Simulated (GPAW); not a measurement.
# CsI (honeycomb monolayer): G0W0 with GPAW, start to end

Aim: the G0W0 gap of CsI (honeycomb monolayer) on LDA, step by step.

Main program and level: GPAW 26.7.0; LDA and many-body steps on it, plane waves.

## 1. Set-up

The cell holds 2 atoms: 1 Cs and 1 I. Cell: a = 5.967 Å, b = 5.967 Å, c = 11.400 Å, α = 90.0°, β = 90.0°, γ = 120.0°. Vacuum lies along c.

The start is a generated structure, not a measured one. Spin-orbit coupling is left out unless a step names it.

## 2. Relaxation

This step: GPAW 26.7.0; DFT, LDA, plane waves, PAW.

Gaps follow bond lengths, so the structure is brought to rest first.

Input file run.py:

```python
import json
import numpy as np
from gpaw.mpi import world
from ase import Atoms
from ase.constraints import FixSymmetry
from ase.filters import FrechetCellFilter
from ase.optimize import BFGS
from gpaw import GPAW, PW, FermiDirac

atoms = Atoms(['Cs', 'I'],
    cell=[[5.9674234409, 0.0000000000, 0.0000000000],
      [-2.9837117205, 5.1679402950, 0.0000000000],
      [0.0000000000, 0.0000000000, 11.4000000000]],
    scaled_positions=[[0.3333333333, 0.6666666667, 0.4824561404],
      [0.6666666667, 0.3333333333, 0.5175438596]],
    pbc=(True, True, False))
atoms.set_constraint(FixSymmetry(atoms))
atoms.calc = GPAW(mode=PW(550),
    xc='LDA',
    kpts={'size': (6, 6, 1), 'gamma': True},
    occupations=FermiDirac(0.02),
    convergence={'density': 1e-5},
    txt='relax.txt')
steps = []
opt = BFGS(FrechetCellFilter(atoms, mask=[1, 1, 0, 0, 0, 1]), logfile='bfgs.log')
opt.attach(lambda: steps.append([atoms.get_potential_energy(), atoms.cell[:], atoms.positions.copy(), atoms.get_forces()]))
converged = opt.run(fmax=0.03, steps=50)
res = {'converged': bool(converged), 'steps': steps, 'cell': atoms.cell[:], 'frac': atoms.get_scaled_positions()}

if world.rank == 0:
    with open('result.json', 'w') as f:
        json.dump(res, f, default=lambda x: x.tolist())
```

On the command line:

```console
mpirun -n 4 gpaw python run.py
```

Numbers of over 12 decimals in the logs are rounded to 6 here.

The program printed:

```text
Step     Time          Energy          fmax
BFGS:    0        -5.444161        0.441124
BFGS:    1        -5.449380        0.385876
BFGS:    2        -5.467558        0.041792
[...]
BFGS:    9        -5.474940        0.096987
BFGS:   10        -5.476708        0.028608
```

The job ended after 60 s (4 MPI ranks of Arm Neoverse V1, shared host; peak memory 1.3 GiB; 4 min of CPU time).

The steps of the relaxation:

```tsv
step	energy less that of the first step (eV)	largest force (eV/Å)
1	0.0000	0.0122
2	-0.0052	0.0044
3	-0.0234	0.0418
4	-0.0236	0.0458
5	-0.0237	0.0469
6	-0.0241	0.0485
7	-0.0248	0.0484
8	-0.0262	0.0435
9	-0.0283	0.0306
10	-0.0308	0.0142
11	-0.0325	0.0031
```

The atoms that moved most (Å):

```tsv
atom	dx	dy	dz	length
Cs1	0.000	0.000	0.187	0.187
I2	0.000	0.000	-0.187	0.187
```

The relaxed structure:

```
Cs I
1.0
     6.18569    0.00000    0.00000
    -3.09285    5.35697    0.00000
     0.00000    0.00000   11.40000
Cs I
1 1
Direct
  0.33333 0.66667 0.49882
  0.66667 0.33333 0.50116
```

## 3. Ground state

The ground-state density comes first.

Input file run.py:

```python
import json
import numpy as np
from gpaw.mpi import world
from ase import Atoms
from gpaw import GPAW, PW, FermiDirac

atoms = Atoms(['Cs', 'I'],
    cell=[[6.1856946743, 0.0000000000, 0.0000000000],
      [-3.0928473372, 5.3569687280, 0.0000000000],
      [0.0000000000, 0.0000000000, 11.4000000000]],
    scaled_positions=[[0.3333333333, 0.6666666667, 0.4988207325],
      [0.6666666667, 0.3333333333, 0.5011619305]],
    pbc=(True, True, False))
calc = GPAW(mode=PW(450),
    xc='LDA',
    kpts={'size': (6, 6, 1), 'gamma': True},
    occupations=FermiDirac(0.001),
    nbands=-7,
    convergence={'density': 1e-6, 'bands': -3},
    maxiter=100,
    txt='gs.txt')
atoms.calc = calc
res = {'energy': atoms.get_potential_energy()}
kpts = calc.get_ibz_k_points()
res['kpts'] = kpts
res['eigenvalues'] = [calc.get_eigenvalues(kpt=k) for k in range(len(kpts))]
res['n_electrons'] = calc.get_number_of_electrons()
calc.write('gs.gpw')

if world.rank == 0:
    with open('result.json', 'w') as f:
        json.dump(res, f, default=lambda x: x.tolist())
```

On the command line:

```console
mpirun -n 4 gpaw python run.py
```

The program printed:

```text
__  _  _
 | _ |_)|_||  |
 |__||  | ||/\| - 26.7.0

Input parameters:
  mode=PW(ecut=450.000000),
  convergence={'density': 1e-06, 'bands': -3},
  kpts=MonkhorstPack(size=(6, 6, 1), gamma=True),
  maxiter=100,
  nbands=-7,
  occupations=Occupations(name='fermi-dirac', width=0.001, fixmagmom=False),
  xc=XC(name='LDA')
  [... matrices ...]
Diagonalizing LCAO Hamiltonian
Converting LCAO to pw mode

        Cs
               I

Atoms  # Å, Bohr magnetons
|   | symbol |         x |        y |        z |    initial magnetic moments |
| 0 |     Cs | -0.000000 | 3.571312 | 5.686556 | ( 0.0000,  0.0000,  0.0000) |
| 1 |      I |  3.092847 | 1.785656 | 5.713246 | ( 0.0000,  0.0000,  0.0000) |

Unit cell  # Å
| periodic |         x |        y |         z |   lengths |     angles |
|      yes |  6.185695 | 0.000000 |  0.000000 |  6.185695 |  90.000000 |
|      yes | -3.092847 | 5.356969 |  0.000000 |  6.185695 |  90.000000 |
|       no |  0.000000 | 0.000000 | 11.400000 | 11.400000 | 120.000000 |

Number of symmetries: 6
Symmetry operations  # r_c * U_cc + t_c -> r_c
|   | kind |            matrix            |
| 0 |  σ   |  1, 1, 0,  0,-1, 0,  0, 0, 1 |
| 1 |  E   |  1, 0, 0,  0, 1, 0,  0, 0, 1 |
| 2 |  C3  |  0, 1, 0, -1,-1, 0,  0, 0, 1 |
| 3 |  σ   |  0,-1, 0, -1, 0, 0,  0, 0, 1 |
| 4 |  σ   | -1, 0, 0,  1, 1, 0,  0, 0, 1 |
| 5 |  C3  | -1,-1, 0,  1, 0, 0,  0, 0, 1 |

BZ-sampling:
  Number of BZ points: 36
  Number of IBZ points: 7

  Monkhorst-Pack size: [6, 6, 1]
  Monkhorst-Pack shift: [0.083333, 0.083333, 0.0]

K-points  # in reciprocal-cell coordinates
|   |                                coordinates |     weight |
| 0 | (  0.00000000,   0.00000000,   0.00000000) | 0.02777778 |
| 1 | (  0.16666667,   0.00000000,   0.00000000) | 0.16666667 |
| 2 | (  0.33333333,  -0.16666667,   0.00000000) | 0.16666667 |
| 3 | (  0.33333333,   0.00000000,   0.00000000) | 0.16666667 |
| 4 | (  0.33333333,   0.33333333,   0.00000000) | 0.05555556 |
| 5 | (  0.50000000,   0.33333333,   0.00000000) | 0.33333333 |
| 6 | (  0.50000000,   0.50000000,   0.00000000) | 0.08333333 |

Plane wave coefficients: 8203
Cutoff: 450.000000 eV

Spin-components: 1 (collinear spins)
Bands:           15
Projectors:      10
Spin-degeneracy: 2
Datatype:        complex128

  Storage: CPU
  Wave functions: 13_774_320 bytes (3_443_580 per core)
  Projectors: 19_284_048 bytes (4_821_012 per core)
  [... matrices ...]
Parallelization:
  kpt:    4
  domain: 1
  band:   1

Density:
  Valence electrons: 16.0
  Components: 1
  Grid points: [32 32 56]
  Charge: 0.0  # |e|

Potential:
  Grid points: [32 32 56]

species:
  Cs:
    name:    Caesium
    Z:       55.0
    valence: 9
    core:    46
    charge:  0.0  # [|e|]
    compensation charges:
      type: gauss
      rc: 0.33  # [Å]
      lmax: 2
    cutoffs:
      filter: 2.06  # [Å]
      core: 2.51  # [Å]
    projectors
    | kind |    occ | energy [eV] | rcut [Å] |
    |   5s |  2.000 |     -26.872 |    1.164 |
    |   6s |  1.000 |      -2.224 |    1.164 |
    |   5p |  6.000 |     -13.611 |    1.058 |
    |    p |        |      13.601 |    1.058 |
    |    d |        |       0.000 |    1.058 |

    Using partial waves for Cs as LCAO basis

  I:
    name:    Iodine
    Z:       53.0
    valence: 7
    core:    46
    charge:  0.0  # [|e|]
    compensation charges:
      type: gauss
      rc: 0.37  # [Å]
      lmax: 2
    cutoffs:
      filter: 2.06  # [Å]
      core: 2.90  # [Å]
    projectors
    | kind |    occ | energy [eV] | rcut [Å] |
    |   5s |  2.000 |     -17.626 |    1.164 |
    |   5p |  5.000 |      -7.241 |    1.164 |
    |    s |        |       9.585 |    1.164 |
    |    p |        |      19.970 |    1.164 |
    |    d |        |       0.000 |    1.164 |

    Using partial waves for I as LCAO basis

Reference energy: -405017.750494  # eV

eigensolver:
  PPCG
  Converge bands: -3
  niter=2

density mixing:
  MSR1-Mixer
  Pratt-step length: 0.05
  Maximum mixing coefficient: 0.75
  Old densities: 10
  SVD Regularization: 0.005
  Good broyden scale: 1.0
  Trust region scale: 1.0
  Backstep threshold: 4.0
  History deletion threshold: 6.0
  Fourier metric: weight=20.0, sigma=0.015

occupation numbers:
  Fermi-Dirac:
    width: 0.0010  # eV

poisson solver:
  ecut: 3600.000000  # eV

xc functional:
  name: None

Initialization done in: 0.821 s

convergence criteria:
- Maximum integral of absolute [dens]ity change: 1e-06 electrons / valence electron
- Maximum [total energy] change in last 3 cyles: 0.0005 eV / valence electron
- Maximum integral of absolute [eigenst]ate change: 4e-08 eV^2 / valence electron
maximum number of iterations: 100

SCF iterations
|iter     |     time |      energy | eigst |  dens |
|iter:   1|  |   -5.799973 | +1.48 |       |
|iter:   2|  |   -5.744621 | +0.19 | -1.16 |
|iter:   3|  |   -5.474631 | -0.77 | -1.19 |
|iter:   4|  |   -5.474691 | -0.82 | -1.66 |
|iter:   5|  |   -5.475623c| -1.59 | -2.14 |
|iter:   6|  |   -5.475687c| -1.99 | -2.86 |
|iter:   7|  |   -5.475692c| -1.52 | -3.40 |
|iter:   8|  |   -5.475692c| -1.70 | -4.18 |
|iter:   9|  |   -5.475692c| -2.20 | -4.89 |
|iter:  10|  |   -5.475692c| -2.23 | -5.28 |
|iter:  11|  |   -5.475692c| -2.52 | -6.05c|
|iter:  12|  |   -5.475692c| -2.69 | -6.58c|
|iter:  13|  |   -5.475692c| -3.58 | -7.26c|
|iter:  14|  |   -5.475692c| -4.24 | -7.64c|
|iter:  15|  |   -5.475692c| -4.82 | -8.26c|
|iter:  16|  |   -5.475692c| -5.29 | -8.73c|
|iter:  17|  |   -5.475692c| -5.87 | -9.12c|
|iter:  18|  |   -5.475692c| -6.34 | -9.43c|
|iter:  19|  |   -5.475692c| -6.87 | -9.61c|
|iter:  20|  |   -5.475692c| -7.37 | -9.52c|
|iter:  21|  |   -5.475692c| -7.82c| -9.95c|

Converged in 21 steps
SCF loop duration: 7.654 s (0.364 s/step)
Energy contributions relative to reference atoms: (reference = -405017.750494)
  [... matrices ...]
Energy contributions:
  Kinetic:           8.177721
  Coulomb:          -7.622754
  Zero:             -0.059381
  External:          0.000000
  Xc:               -5.971279
  Entropy:          -0.000000
  Spinorbit:         0.000000
  ----------------------------
  Free energy:      -5.475692
  Extrapolated:     -5.475692

dipole moment: (-2.025268, 1.169315, -0.014820)  # |e|*Ang

Fermi level: -1.725
Eigenvalues  # (at kpt = [0.000, 0.000, 0.000])
| band index |      eig [eV] | occ [0-2] |
|          0 |       -23.965 |     2.000 |
|          1 |       -13.786 |     2.000 |
|          2 |       -10.833 |     2.000 |
|          3 |       -10.775 |     2.000 |
|          4 |       -10.775 |     2.000 |
|          5 |        -3.920 |     2.000 |
|          6 |        -3.920 |     2.000 |
|          7 |        -3.693 |     2.000 |
|          8 |         0.257 |     0.000 |
|          9 |         1.811 |     0.000 |
|         10 |         2.031 |     0.000 |
|         11 |         2.741 |     0.000 |
|         12 |         2.741 |     0.000 |
|         13 |         3.002 |     0.000 |
|         14 |         3.780 |     0.000 |

Gap: 3.902 eV
Transition (v -> c):
  (s=0, k=4, n=7, [0.33, 0.33, 0.00]) -> (s=0, k=0, n=8, [0.00, 0.00, 0.00])
Direct/indirect transitions are different
Direct gap: 3.950 eV
Transition at: (s=0, k=0, n=7, [0.00, 0.00, 0.00])
vacuum-level: 1.941  # V
# Writing to gs.gpw (mode='')
  [... matrices ...]
```

Wall time 10 s (4 MPI ranks); peak memory 0.9 GiB.

This step gave:

* total energy: -5.476 eV
* gap: 3.902 eV
* k of the valence top: 0.3333, 0.3333, 0
* k of the conduction bottom: 0, 0, 0
* least direct gap: 3.950 eV

The gap is indirect, with the least direct gap 0.05 eV higher.

## 4. Empty states on the mesh, 3×3×1 mesh, 408 bands

The sums over transitions need many empty states on a uniform mesh; this step solves for them.

Input file run.py:

```python
import json
import numpy as np
from gpaw.mpi import world
from gpaw import GPAW

calc = GPAW('gs.gpw').fixed_density(kpts={'size': (3, 3, 1), 'gamma': True},
    nbands=476,
    convergence={'bands': 408},
    txt='nscf.txt')
calc.write('full.gpw', mode='all')
res = {}
kpts = calc.get_ibz_k_points()
res['kpts'] = kpts
res['eigenvalues'] = [calc.get_eigenvalues(kpt=k) for k in range(len(kpts))]
res['n_electrons'] = calc.get_number_of_electrons()

if world.rank == 0:
    with open('result.json', 'w') as f:
        json.dump(res, f, default=lambda x: x.tolist())
```

On the command line:

```console
mpirun -n 4 gpaw python run.py
```

The program printed:

```text
Diagonalizing LCAO Hamiltonian
Converting LCAO to pw mode
convergence criteria:
- Maximum integral of absolute [eigenst]ate change: 4e-08 eV^2 / valence electron
maximum number of iterations: 100

SCF iterations
|iter     |     time |      energy | eigst |  dens |
|iter:   1|  |             | +4.85 |       |
|iter:   2|  |             | +3.66 |       |
|iter:   3|  |             | +2.54 |       |
[...]
|iter:  17|  |             | -7.10 |       |
|iter:  18|  |             | -7.30 |       |
|iter:  19|  |             | -7.61c|       |
SCF steps: 19
  __  _  _
 | _ |_)|_||  |
 |__||  | ||/\| - 26.7.0

Input parameters:
  mode=PW(ecut=450.000000),
  convergence={'bands': 408},
  gpts=array([32, 32, 56]),
  kpts=MonkhorstPack(size=(3, 3, 1), gamma=True),
  maxiter=100,
  nbands=476,
  occupations=Occupations(name='fermi-dirac', width=0.001, fixmagmom=False),
  parallel={},
  xc=XC(name='LDA')
# Writing to full.gpw (mode='all')
  [... matrices ...]

timing:  # [seconds]
  Total: 0.150  # ━━━━━━━━━━━━━━━━━━━━━━━━━━━━━━━━━━━━━━━━━━━━━━━━━━━━━━━━━━━
```

The job ended after 3.1 min (4 MPI ranks; peak memory 1.2 GiB; 12 min of CPU time).

Numbers from this step:

```yaml
gap: 3.902 eV
k_of_the_valence_top: 0.3333, 0.3333, 0
k_of_the_conduction_bottom: 0, 0, 0
least_direct_gap: 3.950 eV
k_points_computed: 3
lowest_point_of_the_top_converged_band_above_the_valence_top: 61.8864 eV
```

On this mesh the gap is 3.902 eV.

## 5. Screening and self-energy, 3×3×1 mesh, 185 bands, screening to 36 eV

G0W0 replaces the xc potential by the self-energy, built once from these orbitals. Only a window of levels is corrected, while the sums run over the empty bands that the input names.

This step: G0W0 on LDA, plane waves, PAW.

Input file run.py:

```python
import json
import numpy as np
from gpaw.mpi import world
from gpaw.response.g0w0 import G0W0

gw = G0W0('full.gpw',
    filename='gw',
    kpts=[0, 2],
    bands=(6, 10),
    ecut=36,
    nbands=185,
    truncation='2D',
    integrate_gamma='sphere',
    q0_correction=True,
    frequencies={'type': 'nonlinear', 'domega0': 0.15, 'omega2': 15.0},
    eta=0.1,
    nblocksmax=True)
gw.calculate()
res = {mode: {k: v for k, v in r.items() if k != 'sigma_eskwn'}
       for mode, r in gw.all_results.items()}

if world.rank == 0:
    with open('result.json', 'w') as f:
        json.dump(res, f, default=lambda x: x.tolist())
```

On the command line:

```console
mpirun -n 4 gpaw python run.py
```

The program printed:

```text
Using integrator: PointIntegrator
NonLinearFrequencyDescriptor(from 0.000 to 58.382 eV, 150 points)
Nonperiodic BCs:  [False False  True]
Using integrator: PointIntegrator
NonLinearFrequencyDescriptor(from 0.000 to 58.382 eV, 150 points)
Nonperiodic BCs:  [False False  True]
Applying analytical 2D correction to W:
    Evaluating Gamma point contribution to W on a 23x23x1 grid
  ___  _ _ _
 |   || | | |
 | | || | | |
 |__ ||_____|
 |___|

BZ k-points: Symmetries present (total): 6

  [... matrices ...]
9 k-points: 3 x 3 x 1 Monkhorst-Pack grid
3 k-points in the irreducible part of the Brillouin zone
       k-points in crystal coordinates                weights
   0:     0.00000000    0.00000000    0.00000000          1/9
   1:     0.33333333    0.00000000    0.00000000          6/9
   2:     0.33333333    0.33333333    0.00000000          2/9

Distributing spins, k-points and bands (1 x 2 x 4) over 1 process
Number of blocks: 4

Quasi particle states:
k-points (IBZ indices): [0, 2]
Band range: (6, 10)
  [... matrices ...]
Computational parameters:
Plane wave cut-off: 36 eV
Number of bands: 185
Coulomb cutoff: 2D
Broadening: 0.1 eV

fxc modes: GW
Kernel: RPA
Using full-frequency real axis integration
Summing all q:

Calculating screened Coulomb potential
2D Coulomb truncation
NonLinearFrequencyDescriptor(from 0.000 to 58.382 eV, 150 points)
Removing empty qpoint cache files...

Calculating chi0 body with:
    Ground state adapter containing:
    Number of spins: 1
    Number of kpoints: 9
    Number of irreducible kpoints: 3
    Number of completely occupied states: 8
    Number of partially occupied states: 8
    Occupied states memory: 7.0 M / cpu

    Linear response parametrization:
    q_c: [0.0, 0.0, 0.0]
    Number of frequency points: 150
    Planewave cutoff: 36.0
    Number of bands: 185
    Number of planewaves: 173
    Broadening (eta): 0.1
    comm.size: 4
    kncomm.size: 1
    blockcomm.size: 4

    Memory estimate of potentially large arrays:
        chi0_wGG: 17.125511 M / cpu
Integrating chi0 body.

Symmetries of q_c:
    Direct symmetries (Uq -> q): 6
    Indirect symmetries (TUq -> q): 6
In total 12 allowed symmetries.

  [... matrices ...]
3 groups of equivalent kpoints. 66.666667% reduction.

Integral kind: spectral function
Integrating chi0 head and wings.

Symmetries of q_c:
    Direct symmetries (Uq -> q): 6
    Indirect symmetries (TUq -> q): 6
In total 12 allowed symmetries.

  [... matrices ...]
3 groups of equivalent kpoints. 66.666667% reduction.

Integral kind: spectral function wings

Calculating chi0 body with:
    Ground state adapter containing:
    Number of spins: 1
    Number of kpoints: 9
    Number of irreducible kpoints: 3
    Number of completely occupied states: 8
    Number of partially occupied states: 8
    Occupied states memory: 7.0 M / cpu

[... the further q-points ...]

Results:
f:      Occupation numbers
eps:     KS-eigenvalues [eV]
vxc:     KS vxc [eV]
exx:     Exact exchange [eV]
sigma:   Self-energies [eV]
dsigma:  Self-energy derivatives
Z:       Renormalization factors
qp:      QP-energies [eV]

k-point 0 (0): (0.000, 0.000, 0.000)                GW
band       f     eps     vxc     exx   sigma  dsigma       Z      qp
                                                                   GW
   6   1.000  -3.920 -13.540 -16.548   1.078  -0.212   0.825  -5.512
   7   1.000  -3.693 -13.139 -16.259   1.068  -0.190   0.840  -5.418
   8   0.000   0.257  -4.583  -1.859  -1.413  -0.091   0.917   1.458
   9   0.000   1.811  -4.337  -1.877  -1.271  -0.104   0.906   2.888

k-point 1 (2): (0.333, 0.333, 0.000)                GW
band       f     eps     vxc     exx   sigma  dsigma       Z      qp
                                                                   GW
   6   1.000  -3.743 -13.024 -16.151   1.064  -0.250   0.800  -5.393
   7   1.000  -3.645 -14.135 -17.077   1.090  -0.168   0.856  -5.230
   8   0.000   1.260  -6.336  -2.918  -1.640  -0.137   0.879   2.823
   9   0.000   1.637  -5.678  -2.392  -1.553  -0.132   0.883   3.168
```

Elapsed: 24 s, on 4 MPI ranks; peak memory 2 GiB.

Numbers from this step:

```yaml
g0w0_gap_on_the_points_computed: 6.688 eV
least_direct_g0w0_gap_on_the_computed_points: 6.876 eV
z_at_the_valence_top: 0.8562
z_at_the_conduction_bottom: 0.9166
starting_gap_on_the_mesh: 3.902 eV
k_of_the_valence_top: 0.3333, 0.3333, 0
k_of_the_conduction_bottom: 0, 0, 0
```

The gap on the mesh goes from 3.90 eV to 6.69 eV, a correction of +2.79 eV.

Limits: finite bands, cutoff and mesh; no spin-orbit coupling. v1 is the top filled band, c1 the lowest empty one. Levels before and after the correction, in eV, zero at the valence-band top of each column:

```tsv
	conduction bottom	valence top
Kohn-Sham	3.90	0.00
G0W0	6.69	0.00
```

```tsv
	level	energy (eV)
Kohn-Sham	Γ v2	-0.275
Kohn-Sham	Γ v1	-0.048
Kohn-Sham	Γ c1	3.902
Kohn-Sham	Γ c2	5.455
Kohn-Sham	(0.333 0.333 0) v2	-0.098
Kohn-Sham	(0.333 0.333 0) v1	0.000
Kohn-Sham	(0.333 0.333 0) c1	4.905
Kohn-Sham	(0.333 0.333 0) c2	5.282
G0W0	Γ v2	-0.281
G0W0	Γ v1	-0.188
G0W0	Γ c1	6.689
G0W0	Γ c2	8.118
G0W0	(0.333 0.333 0) v2	-0.163
G0W0	(0.333 0.333 0) v1	0.000
G0W0	(0.333 0.333 0) c1	8.053
G0W0	(0.333 0.333 0) c2	8.398
```

## 6. Where the time went

Times are wall times on 4 MPI ranks of Arm Neoverse V1, shared host, good to a factor of about two.

```tsv
step	time	share	memory (GiB)
relaxation	60 s	22 %	1.3
ground state	10 s	4 %	0.9
empty states on the mesh	3.1 min	66 %	1.2
screening and self-energy	24 s	9 %	2
```

## 7. Results

```
LDA gap              : 3.90 eV, indirect (only 48 meV under the direct gap)
G0W0 gap on the mesh : 6.69 eV
GW settings          : 3×3×1 mesh, 185 bands, screening to 36 eV, full frequency, Hilbert transform
known limits         : not at the basis limit; no spin-orbit coupling
```

In words: G0W0 moves the gap on the mesh from 3.90 eV to 6.69 eV (+2.79 eV), with Z of 0.86 and 0.92 at the edges. Only 2 of the mesh's irreducible points were corrected, so a valley elsewhere could overtake. The dearest step here is «empty states on the mesh». Bands and cutoff are finite, so the gap is not at the basis limit. The miss can reach some tenths of an eV and take either sign; the mesh is an error of its own. These stock PAW sets were not made for GW; the filled d or f shell of I lies in the frozen core, which bears on start and correction. In the G0W0 run levels were corrected at 2 k points alone, so a gap called «on the mesh» is the least over those, and an edge elsewhere would be missed. Mesh or cutoff lie under what a gap needs, so these runs test behaviour and cost; their gaps are not to be quoted. The many-body steps are scalar-relativistic: spin-orbit coupling is not in them.

[Paths, hosts, dates, memory and timing lines, banners, echoed tables and standing remarks are left out of the program output.]

[Logs are printed without paths, hosts, clocks, repeated set-up lines and the standing remarks that a program may print on its own settings, such as how far it seeks lower states.]

[Runs of the session that timed out or met a known fault of the program may be left out.]

[Hosts, paths, dates, database ids (printed as entryN), source tags and the programs' standing remarks are cut or masked in the printed files.]
